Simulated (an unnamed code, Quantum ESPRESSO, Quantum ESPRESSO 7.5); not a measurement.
## honeycomb AlAs, 1 layer: biaxial strain by an ASE script

Aim: band edges, gap and stiffness of honeycomb AlAs, 1 layer under biaxial strain.

Method: plane-wave DFT, PBE, GBRV ultrasoft pseudopotentials (geometry by the unnamed code with PAW datasets; geometry under PBE), in Quantum ESPRESSO 7.5.

## (1) The starting structure

The cell holds 2 atoms: 1 As and 1 Al. Cell: a = 4.070 Å, b = 4.070 Å, c = 15.500 Å, α = 90.0°, β = 90.0°, γ = 120.0°. It derives from AlAs. Vacuum lies along c.

This sheet is a model structure: its symmetry is held, and its stability is not tested here.

## (2) Geometry from the unnamed code

A relaxation in the unnamed code fixes the structure of this slab for the runs on it.

Input file input.yaml:

```yaml
crystal:
  lattice:
    - [4.07, 0.0, 0.0]
    - [-2.035, 3.5247233934, 0.0]
    - [0.0, 0.0, 15.5]
  atoms:
    - { symbol: As, position: [0.6666666667, 0.3333333333, 0.4838709677] }
    - { symbol: Al, position: [0.3333333333, 0.6666666667, 0.5161290323] }
kpoints:
  mp_grid: { grid: [12, 12, 1] }
hamiltonian:
  xc: pbe
scf:
  occupations: { method: fermi_dirac, width: 0.05 }
  convergence: { dr2_threshold: 1.0e-08 }
efield:
  axis: 3
  dipole_correction: true
  ramp_position: 0.97
  ramp_width: 0.04
relax:
  f_tol: 0.01
  cell: { fix: [c, alpha, beta] }
output:
  write_potential: true
  write_density: true
  volumetric_format: npy
```

Started as:

```console
$ dft run input.yaml --threads 2 --pin off --max-ram 4096MiB --backend cpu --events-out ev --progress --plain --runs-dir out
```

Numbers of over 12 decimals in the logs are rounded to 6 here.

The program printed:

```text
Warning: relax.cell: scf.convergence.dr2_threshold = 1e-8 eV is looser than the 2e-10 eV advised for a relaxation that steers and ends on the stress (1e-10 eV for each atom of the cell: 2). What an SCF threshold leaves in a stress goes as its square root, and in the free energy as the threshold itself, and one threshold admits the most on a small cell: [figures from the program's tests cut] Set scf.convergence.dr2_threshold to 2e-10 eV or tighter. The threshold is an SCF's pass mark: one that does not reach it within its budget of iterations ends unconverged, or closes short of it on a stop that the run arms, and scf.convergence.dr2_threshold's page says what that costs each kind of run
Engine: dft, aarch64-unknown-linux-gnu
Pseudopotentials: kind: paw
Pseudopotential: As, paw, valence charge 15, recommended cutoff 420 eV (normal), As.paw
Pseudopotential: Al, paw, valence charge 3, recommended cutoff 420 eV (normal), Al.paw
Functional definition: PBE
  parameter kappa = 0.804
  parameter beta = 0.066725
  exchange = pbe_x(kappa = kappa, mu = beta*pi^2/3)
  correlation = pbe_c(beta = beta)
Crystal: 2 atoms, lattice volume = 222.357 Å³
Basis set: ecut = 420 eV, 4359 PW (Γ), exchange–correlation on 60×60×216 points (8 copies of the dense FFT grid, shifted against one another)
Bands: 13, of which v1, the nominal top of the filled ones, is band 9 counted from 1 (8 counted from 0)
Symmetry: 6 space group operations
Space group: P3m1 (ITA 156), of the structure as read, at distance tolerance 6.1e-5 Å
k-points: 19 of 144 (time reversal used)
Non-local potential: As, projectors of the file, l = 0: 2, l = 1: 2, l = 2: 3, l = 3: 1
Non-local potential: Al, projectors of the file, l = 0: 2, l = 1: 2, l = 2: 1
PAW form: soft (Blöchl's): semilocal exchange-correlation on the pseudo side does not see the compensation charge
PAW one-centre angular grid: As, 590 points (default); XC on 64 Gauss nodes
PAW one-centre angular grid: Al, 110 points (default); XC on 64 Gauss nodes
Initial density: superposition of atomic densities (neutral atoms: chi_scale 0, normalization atom), corrected by the library's trained network
Initial wavefunctions: pseudopotential atomic-orbital guess
Functional: x = pbe(κ = 0.804, μ = 0.219515), c = pbe(β = 0.066725)
SCF iter   1: F=—  HF=-5393.600713 eV  |F-HF|=—  |Δ(HF+E_count)|=         —  Δρ=1.93e-3  dr2=1.41e-2  ethr=1.77e-3  p=0.066 e·Å  D=5.39e-2 V/Å  ΔV_dip=-0.84 eV  dr2_dipole=1.08e-4  V_vac-E_F(+/−)=3.73/4.57 eV  ⟨swp⟩=6.9  Hψ=1723  notcnv=0
efield: sawtooth ramp at fractional position 0.9700 (set: `efield.ramp_position`, or a place that a band, a saddle search or an elastic batch's reference lends), width 0.0400; the density the first Hamiltonian is built on has a dipole p = 0.066 e·Å; the dipole correction subtracts the counter field D = 5.39e-2 V/Å, which shifts the + side's vacuum level by -0.84 eV against the − side's; the planar-averaged density in the ramp window peaks in size at 7.3e-5 e/Å³
preconditioner: auto → none  [insulator: Δε(μ)=1.684 eV  Ē_g=8.501 eV  σ=0.050 eV  W_gap=1.00  n_scr=14 (ndim 8)  ℏωp=7.0 eV  f_vac=0.691  D(μ)=0.00/eV (n_scr^D=0)  ε∞_Penn≈1.7]
SCF iter   2: F=—  HF=-5393.602832 eV  |F-HF|=—  |Δ(HF+E_count)|=   2.12e-3  Δρ=8.92e-4  dr2=5.02e-3  ethr=7.85e-5  p=0.058 e·Å  D=4.73e-2 V/Å  ΔV_dip=-0.73 eV  dr2_dipole=9.73e-4  V_vac-E_F(+/−)=3.91/4.64 eV  ⟨swp⟩=2.5  Hψ=535  notcnv=0
SCF iter   3: F=—  HF=-5393.603710 eV  |F-HF|=—  |Δ(HF+E_count)|=   8.78e-4  Δρ=5.69e-4  dr2=4.14e-3  ethr=2.79e-5  p=0.078 e·Å  D=6.37e-2 V/Å  ΔV_dip=-0.99 eV  dr2_dipole=8.85e-4  V_vac-E_F(+/−)=3.78/4.77 eV  ⟨swp⟩=2.4  Hψ=388  notcnv=0
SCF iter   4: F=—  HF=-5393.603147 eV  |F-HF|=—  |Δ(HF+E_count)|=   5.63e-4  Δρ=1.92e-4  dr2=8.13e-5  ethr=2.30e-5  p=0.069 e·Å  D=5.59e-2 V/Å  ΔV_dip=-0.87 eV  dr2_dipole=3.03e-6  V_vac-E_F(+/−)=3.87/4.73 eV  ⟨swp⟩=2.1  Hψ=358  notcnv=0
SCF iter   5: F=—  HF=-5393.603281 eV  |F-HF|=—  |Δ(HF+E_count)|=   1.34e-4  Δρ=5.63e-5  dr2=5.17e-6  ethr=4.52e-7  p=0.069 e·Å  D=5.64e-2 V/Å  ΔV_dip=-0.87 eV  dr2_dipole=4.28e-8  V_vac-E_F(+/−)=3.87/4.74 eV  ⟨swp⟩=2.1  Hψ=384  notcnv=0
SCF iter   6: F=—  HF=-5393.603309 eV  |F-HF|=—  |Δ(HF+E_count)|=   2.84e-5  Δρ=6.10e-6  dr2=9.97e-8  ethr=2.87e-8  p=0.069 e·Å  D=5.65e-2 V/Å  ΔV_dip=-0.88 eV  dr2_dipole=2.56e-9  V_vac-E_F(+/−)=3.87/4.74 eV  ⟨swp⟩=2.1  Hψ=368  notcnv=0
SCF iter   7: F=-5393.603309 eV  HF=-5393.603309 eV  |F-HF|=6.99e-10  |Δ(HF+E_count)|=   6.92e-8  Δρ=1.37e-6  dr2=5.41e-9  ethr=5.56e-11  p=0.069 e·Å  D=5.65e-2 V/Å  ΔV_dip=-0.88 eV  dr2_dipole=3.64e-10  V_vac-E_F(+/−)=3.87/4.74 eV  ⟨swp⟩=9.5  Hψ=1419  notcnv=0
SCF 1 converged in 7 iterations: F = -5393.603309 eV  dr2 = 5.41e-9
  greatest PAW one-centre occupation: 0.999 electrons in one spin orbital (limit 2), on the As atom at site 0 (counted from 0), in its partial waves of l = 2
relax step   1: F+E_penalty+E_count = -5393.60330896 eV  Δ(F+E_penalty+E_count) = +0.000e0 eV  max|allowed force component| = 1.097e-1 eV/Å  Δτ_max = 0.0000 Å  P = -0.196 GPa  Ω = 222.357 Å³  fix = [c, alpha, beta]  reactions: c -0.039 GPa  (7 SCF iters, accepted)
Crystal: 2 atoms, lattice volume = 221.349 Å³
Basis set: ecut = 420 eV, 4347 PW (Γ), exchange–correlation on 60×60×216 points (8 copies of the dense FFT grid, shifted against one another)
Initial density: handed on by an earlier stage of this run
Initial wavefunctions: those handed on with the density
iter 1 solved again at ethr=1.56e-6 eV; its pass at ethr=3.10e-3 eV (dr2=2.80e-4 eV) is discarded
SCF iter   1: F=—  HF=-5393.606536 eV  |F-HF|=—  |Δ(HF+E_count)|=         —  Δρ=2.79e-4  dr2=2.63e-4  ethr=1.56e-6  p=0.069 e·Å  D=5.65e-2 V/Å  ΔV_dip=-0.88 eV  dr2_dipole=1.47e-5  V_vac-E_F(+/−)=3.87/4.75 eV  ⟨swp⟩=2.3  Hψ=1829  notcnv=0
efield: sawtooth ramp at fractional position 0.9700 (set: `efield.ramp_position`, or a place that a band, a saddle search or an elastic batch's reference lends), width 0.0400; the density the first Hamiltonian is built on has a dipole p = 0.069 e·Å; the dipole correction subtracts the counter field D = 5.65e-2 V/Å, which shifts the + side's vacuum level by -0.88 eV against the − side's; the planar-averaged density in the ramp window peaks in size at 3.7e-7 e/Å³
preconditioner: auto → none  [insulator: Δε(μ)=1.724 eV  Ē_g=8.613 eV  σ=0.050 eV  W_gap=1.00  n_scr=14 (ndim 8)  ℏωp=7.1 eV  f_vac=0.691  D(μ)=0.00/eV (n_scr^D=0)  ε∞_Penn≈1.7]
[...]
efield: sawtooth ramp at fractional position 0.9700 (set: `efield.ramp_position`, or a place that a band, a saddle search or an elastic batch's reference lends), width 0.0400; the density the first Hamiltonian is built on has a dipole p = 0.067 e·Å; the dipole correction subtracts the counter field D = 5.46e-2 V/Å, which shifts the + side's vacuum level by -0.85 eV against the − side's; the planar-averaged density in the ramp window peaks in size at 3.8e-7 e/Å³
preconditioner: auto → none  [insulator: Δε(μ)=1.711 eV  Ē_g=8.649 eV  σ=0.050 eV  W_gap=1.00  n_scr=14 (ndim 8)  ℏωp=7.1 eV  f_vac=0.691  D(μ)=0.00/eV (n_scr^D=0)  ε∞_Penn≈1.7]
SCF iter   2: F=—  HF=-5393.607704 eV  |F-HF|=—  |Δ(HF+E_count)|=   2.89e-5  Δρ=1.65e-4  dr2=2.39e-4  ethr=2.13e-6  p=0.061 e·Å  D=4.98e-2 V/Å  ΔV_dip=-0.77 eV  dr2_dipole=4.68e-5  V_vac-E_F(+/−)=3.92/4.69 eV  ⟨swp⟩=2.0  Hψ=311  notcnv=0
SCF iter   3: F=—  HF=-5393.607667 eV  |F-HF|=—  |Δ(HF+E_count)|=   3.72e-5  Δρ=9.99e-5  dr2=5.50e-5  ethr=1.33e-6  p=0.064 e·Å  D=5.26e-2 V/Å  ΔV_dip=-0.81 eV  dr2_dipole=1.23e-5  V_vac-E_F(+/−)=3.90/4.71 eV  ⟨swp⟩=2.0  Hψ=288  notcnv=0
SCF iter   4: F=—  HF=-5393.607649 eV  |F-HF|=—  |Δ(HF+E_count)|=   1.81e-5  Δρ=4.86e-5  dr2=6.85e-6  ethr=3.06e-7  p=0.063 e·Å  D=5.18e-2 V/Å  ΔV_dip=-0.80 eV  dr2_dipole=9.85e-7  V_vac-E_F(+/−)=3.91/4.71 eV  ⟨swp⟩=2.0  Hψ=274  notcnv=0
SCF iter   5: F=—  HF=-5393.607663 eV  |F-HF|=—  |Δ(HF+E_count)|=   1.35e-5  Δρ=1.27e-5  dr2=3.61e-7  ethr=3.80e-8  p=0.063 e·Å  D=5.15e-2 V/Å  ΔV_dip=-0.80 eV  dr2_dipole=3.21e-8  V_vac-E_F(+/−)=3.91/4.71 eV  ⟨swp⟩=2.0  Hψ=301  notcnv=0
SCF iter   6: F=-5393.607663 eV  HF=-5393.607663 eV  |F-HF|=7.61e-9  |Δ(HF+E_count)|=   2.30e-7  Δρ=1.99e-6  dr2=7.84e-9  ethr=5.56e-11  p=0.063 e·Å  D=5.14e-2 V/Å  ΔV_dip=-0.80 eV  dr2_dipole=2.75e-10  V_vac-E_F(+/−)=3.91/4.71 eV  ⟨swp⟩=7.5  Hψ=1498  notcnv=0
SCF 3 converged in 6 iterations: F = -5393.607663 eV  dr2 = 7.84e-9
relax step   3: F+E_penalty+E_count = -5393.60766282 eV  Δ(F+E_penalty+E_count) = -1.179e-3 eV  max|allowed force component| = 7.665e-3 eV/Å  Δτ_max = 0.0159 Å  P = +0.001 GPa  Ω = 220.955 Å³  energy of the carried Pulay correction = +5.146e-5 eV  fix = [c, alpha, beta]  reactions: c -0.002 GPa  (6 SCF iters, accepted)
Initial wavefunctions: pseudopotential atomic-orbital guess (no wavefunctions were taken with the density)
iter 1 solved again at ethr=2.91e-7 eV; its pass at ethr=3.10e-3 eV (dr2=5.24e-5 eV) is discarded
SCF iter   1: F=—  HF=-5393.607613 eV  |F-HF|=—  |Δ(HF+E_count)|=         —  Δρ=2.84e-6  dr2=1.13e-8  ethr=2.91e-7  p=0.063 e·Å  D=5.14e-2 V/Å  ΔV_dip=-0.80 eV  dr2_dipole=3.42e-10  V_vac-E_F(+/−)=3.91/4.71 eV  ⟨swp⟩=3.5  Hψ=2462  notcnv=0
efield: sawtooth ramp at fractional position 0.9700 (set: `efield.ramp_position`, or a place that a band, a saddle search or an elastic batch's reference lends), width 0.0400; the density the first Hamiltonian is built on has a dipole p = 0.063 e·Å; the dipole correction subtracts the counter field D = 5.14e-2 V/Å, which shifts the + side's vacuum level by -0.80 eV against the − side's; the planar-averaged density in the ramp window peaks in size at 3.9e-7 e/Å³
eigensolver tolerance schedule: the retry pair's looser diagonalisation over-reported the residual by 4619.04 of it (diagonalisation noise at 0.77 of the residual, at the tolerance the schedule requests for it); recorded, not acted on — ethr = c·dr2/N_el stays at c = 1.0e-1
preconditioner: auto → none  [insulator: Δε(μ)=1.707 eV  Ē_g=8.650 eV  σ=0.050 eV  W_gap=1.00  n_scr=14 (ndim 8)  ℏωp=7.1 eV  f_vac=0.691  D(μ)=0.00/eV (n_scr^D=0)  ε∞_Penn≈1.7]
SCF iter   2: F=—  HF=-5393.607613 eV  |F-HF|=—  |Δ(HF+E_count)|=   6.47e-8  Δρ=1.51e-6  dr2=6.63e-9  ethr=5.56e-11  p=0.063 e·Å  D=5.14e-2 V/Å  ΔV_dip=-0.80 eV  dr2_dipole=9.02e-10  V_vac-E_F(+/−)=3.91/4.71 eV  ⟨swp⟩=9.2  Hψ=2008  notcnv=0
SCF iter   3: F=—  HF=-5393.607613 eV  |F-HF|=—  |Δ(HF+E_count)|=   5.83e-9  Δρ=1.03e-6  dr2=1.01e-8  ethr=3.68e-11  p=0.063 e·Å  D=5.14e-2 V/Å  ΔV_dip=-0.80 eV  dr2_dipole=2.17e-9  V_vac-E_F(+/−)=3.91/4.71 eV  ⟨swp⟩=3.0  Hψ=441  notcnv=0
SCF iter   4: F=-5393.607613 eV  HF=-5393.607613 eV  |F-HF|=3.82e-11  |Δ(HF+E_count)|=  7.05e-10  Δρ=2.71e-7  dr2=1.61e-10  ethr=3.68e-11  p=0.063 e·Å  D=5.14e-2 V/Å  ΔV_dip=-0.80 eV  dr2_dipole=9.51e-12  V_vac-E_F(+/−)=3.91/4.71 eV  ⟨swp⟩=6.1  Hψ=1258  notcnv=0
SCF 4 converged in 4 iterations: F = -5393.607613 eV  dr2 = 1.61e-10
relax step   4: F+E_penalty+E_count = -5393.60761270 eV  Δ(F+E_penalty+E_count) = +5.012e-5 eV  max|allowed force component| = 7.688e-3 eV/Å  Δτ_max = 0.0000 Å  P = +0.001 GPa  Ω = 220.955 Å³  fix = [c, alpha, beta]  reactions: c -0.003 GPa  stress off target by 2.71e-3 GPa on what of the cell is left free  SCF on the basis re-selected at this cell (its energy is not comparable with the rows above)  (4 SCF iters)
basis re-selected at this cell: Δ(F+E_penalty+E_count) = +5.012e-5 eV, ΔP = -0.000 GPa vs the last step (what re-selecting the basis moved, of the pressure what is left beyond the Pulay correction that the steps carried, after the strain that the cell walked since its last selection, with what the two solves' SCF thresholds leave and, on support functions, any second-order correction that the steps lacked; it is no m [...]
SCF converged after 4 iterations
Free energy (F): -5393.607613 eV
Harris-Foulkes:  -5393.607613 eV  (|F-HF|=3.82e-11)
Internal energy: -5393.607613 eV  (E = F + TS)
E sigma→0 (E₀):  -5393.607613 eV
Fermi energy:    -1.956554 eV
Dipole field:    D = 0.051393 V/Å  (p = 0.062754 e·Å, saw-weighted, corrected)
Work function:   Φ+ = 3.9122 eV   Φ− = 4.7087 eV
Levels:          The Fermi level and band energies are counted from a zero that moves with the ramp; work functions are not
--- Per-component energies (eV) ---
  E_band       = -426.661042
  E_kinetic    = 124.039527
  E_local      = -6146.454399  (includes V_loc(G=0)·N_el)
  E_nonlocal   = -659.852818
  E_hartree    = 3066.882490
  E_xc         = -117.397228
  E_vxc        = -106.051870  (∫ρ·V_xc dr)
  E_paw        = -2302.837482  (= ΣΔE_a)
  E_vpaw       = 227.896014  (= ΣTr[D̂ρ^β])
  E_aug_tail   = 0.000006  (compensation charges beyond the density's cutoff)
  E_efield     = 0.001613  (sawtooth field / dipole correction)
  E_vefield    = -0.002892  (∫n·V_field dr)
  E_ewald      = 642.010679
  E_smearing   = -0.000000  (= −TS)
  E_closure    = -0.000000  (closes the sum)
  Σ components = -5393.607613   (vs F -5393.607613, Δ=0.00e0)
--- Forces (eV/Å), atoms counted from 1 ---
  atom   1  As     0.00000000     0.00000000     0.00769104
  atom   2  Al     0.00000000    -0.00000000    -0.00768585
  max |Σ_I F_I| component: 5.20e-6 eV/Å
--- Stress (GPa, compression-positive) ---
        0.002706       0.000000      -0.000000
        0.000000       0.002706       0.000000
       -0.000000       0.000000      -0.002514
  P = ⅓ Tr σ = 0.0010 GPa (0.010 kbar)
--- Band table (eV; the first three rows and the last of 19) ---
  k-point 0: bands = [... 5 lower, -13.6946, -4.8758, -3.4105, -3.4105, -1.1333, 0.8762, 1.8900, 1.8900]
  k-point 1: bands = [... 5 lower, -13.6396, -4.8567, -3.9397, -3.5092, -0.6745, 0.9857, 1.7967, 2.1328]
  k-point 2: bands = [... 5 lower, -13.4805, -5.2474, -4.4020, -3.7504, -0.1556, 1.0237, 2.0899, 2.5979]
  k-point 18: bands = [... 5 lower, -12.4273, -7.7590, -6.0337, -2.8402, -0.6862, 2.1859, 3.4430, 4.1113]
--- Relaxed structure (3 steps of the walk, 3 accepted, 1 SCFs on fresh bases) ---
  F+E_penalty+E_count = -5393.60761270 eV   max|allowed force component| = 7.688e-3 eV/Å   (the final SCF, on the basis selected at the relaxed cell)
  cell:  # Å, volume = 220.9546 Å³
    - [4.057143, 0, 0]
    - [-2.028572, 3.513589, 0]
    - [0, 0, 15.5]
  atoms:
    - { symbol: As, position: [0.666667, 0.333333, 0.485640] }
    - { symbol: Al, position: [0.333333, 0.666667, 0.514360] }
```

Wall time 7.7 s (2 threads of Arm Neoverse V2, shared host); peak memory 0.42 GiB; 15 s of CPU time.

Relaxation path:

| step | energy less that of the first step (eV) | largest force component (eV/Å) | pressure (GPa) | volume (Å³) |
| --- | --- | --- | --- | --- |
| 1 | 0.0000 | 0.1097 | -0.20 | 222.36 |
| 2 | -0.0032 | 0.0585 | -0.08 | 221.35 |
| 3 | -0.0044 | 0.0077 | 0.00 | 220.95 |
| 4* | -0.0043 | 0.0077 | 0.00 | 220.95 |

Relaxation steps marked * repeat the geometry before them on a plane-wave basis chosen anew for their cell, so energy and pressure can jump there.

| cell as run | before | after | change |
| --- | --- | --- | --- |
| a (Å) | 4.070 | 4.057 | -0.3 % |
| b (Å) | 4.070 | 4.057 | -0.3 % |

The atoms that moved most (Å, along periodic axes as changes of fractional coordinates times the final cell, across vacuum about the mean position):

| atom | dx | dy | dz | length |
| --- | --- | --- | --- | --- |
| As1 | 0.000 | 0.000 | 0.027 | 0.027 |
| Al2 | 0.000 | 0.000 | -0.027 | 0.027 |

Final coordinates:

```xyz
2
Lattice="4.0571 0.0000 0.0000 -2.0286 3.5136 0.0000 0.0000 0.0000 15.5000" Properties=species:S:1:pos:R:3
As    2.0286    1.1712    7.5274
Al    0.0000    2.3424    7.9726
```

Read from the output:

```
free energy                                                      : -5393.6076 eV
Fermi energy                                                     : -1.957 eV
gap by band count                                                : 1.707 eV
symmetry operations                                              : 6
dipole along the normal                                          : 0.06275 e·Å
vacuum level at the upper face over a Fermi level inside the gap : 3.912 eV
vacuum level at the lower face over a Fermi level inside the gap : 4.709 eV
```

(Part 1 of 2 ends here.)

[Logs are printed without paths, hosts, clocks, repeated set-up lines and the standing remarks that a program may print on its own settings, such as how far it seeks lower states.]

[Hosts, paths, dates, database ids (printed as entryN), source tags and the programs' standing remarks are cut or masked in the printed files.]

[Maps of the electrostatic potential energy from the unnamed code leave out the sawtooth potential of an applied field or a dipole correction, so their vacuum need not be flat; planar profiles and work functions include it.]
